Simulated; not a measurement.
# BePd3C (built on the sites of a database entry of CaPd3C), mode at q = (0, 0, -0.5) of 127.9i cm⁻¹, pattern of space group no. 63: energy from the parent against largest atomic shift, fitted and tested on a withheld row

System: BePd3C (built on the sites of a database entry of CaPd3C), mode at q = (0, 0, -0.5) of 127.9i cm⁻¹, pattern of space group no. 63, 2 Be, 6 Pd and 2 C in the cell. Cell as run: a = 4.016, b = 4.016, c = 8.031 Å, angles 90.0, 90.0, 90.0°, 10 atoms. From the study “What BePd3C (built on the sites of a database entry of CaPd3C) distorts into”.

Method: DFT PBEsol, scalar-relativistic, plane waves, PAW. Settings shared by all rows: cutoff 420 eV, Methfessel-Paxton occupations, smearing width 0.2 eV. Of the 6 patterns followed to their end from this parent, this one ends 0.940 meV/atom above the lowest, P2_1/m. Another end point lies within 1 meV/atom; how such a difference moves with mesh and cutoff was not tested. Each path keeps the symmetry of its pattern, so a lower phase may lie along a pattern not tried. A phonon run warned that its eigensolver left some bands unconverged in a pass. The starting cell was built on a prototype and not taken from a measurement, so the phase need not exist.

Results; the value marked ? is withheld:

```tsv
largest atomic shift (Å)	energy from the parent (meV/atom)
0	0.00
0.04	-0.46
0.08	-1.72
0.14	-4.53
0.22	-8.24
0.32	?
0.45	16.06
```

Q: What energy from the parent should the row at largest atomic shift = 0.32 Å hold? Fit a suitable law to the other rows.

**Law.** Measured from the parent, where it is zero, the energy is expanded in even powers of the amplitude, as for a mode whose two signs are alike. In symbols, E = c2 u² + c4 u⁴ + c6 u⁶, with energy from the parent in meV/atom.

**Fit.** Least squares on 5 rows gives c2 = -277.439, c4 = 2359.05 and c6 = -2949.77.

```tsv
largest atomic shift (Å)	computed	fit	computed − fit
0.04	-0.46	-0.438	-0.022
0.08	-1.72	-1.680	-0.040
0.14	-4.53	-4.554	0.024
0.22	-8.24	-8.236	-0.004
0.45	16.06	16.060	0.000
```

The quadratic term is negative, so the parent is unstable along this mode; the fit's minimum lies at u = 0.259 Å, 8.89 meV/atom down.

**Prediction.** At largest atomic shift = 0.32 Å the law predicts -6.841 meV/atom. The computed value is -8.05 meV/atom, 1.209 below the prediction (17.7 % of it). The row lies between fitted rows, so this is an interpolation. The miss is 52 times the rms residual of the fit, 0.023.

So the prediction fails: the law follows the fitted rows but not this one.

Measured cost of this study's runs, whether or not they are used above (PBEsol, BePd3C, cutoff 420 eV), all on 4 threads of Arm Neoverse V1, shared host:

| run | atoms | k-mesh | q-mesh | runs | wall time |
| --- | --- | --- | --- | --- | --- |
| SCF | 5 | 6×6×6 | – | 1 | 1.3 s |
| cell relaxation | 5 | 6×6×6 | – | 1 | 3.1 s |
| cell relaxation | 5 | 10×10×10 | – | 1 | 6.5 s |
| cell relaxation | 5 | 12×12×12 | – | 1 | 6 s |
| DFPT phonons | 5 | 12×12×12 | – | 1 | 2 min |
| DFPT phonons | 5 | 12×12×12 | 4×4×4 | 1 | 61 min |
| SCF | 10 | 10×10×6 | – | 7 | 11 to 24 s each |

[Logs are printed without paths, hosts, clocks, repeated set-up lines and the standing remarks that a program may print on its own settings, such as how far it seeks lower states.]

[Hosts, paths, dates, database ids (printed as entryN), source tags and the programs' standing remarks are cut or masked in the printed files.]
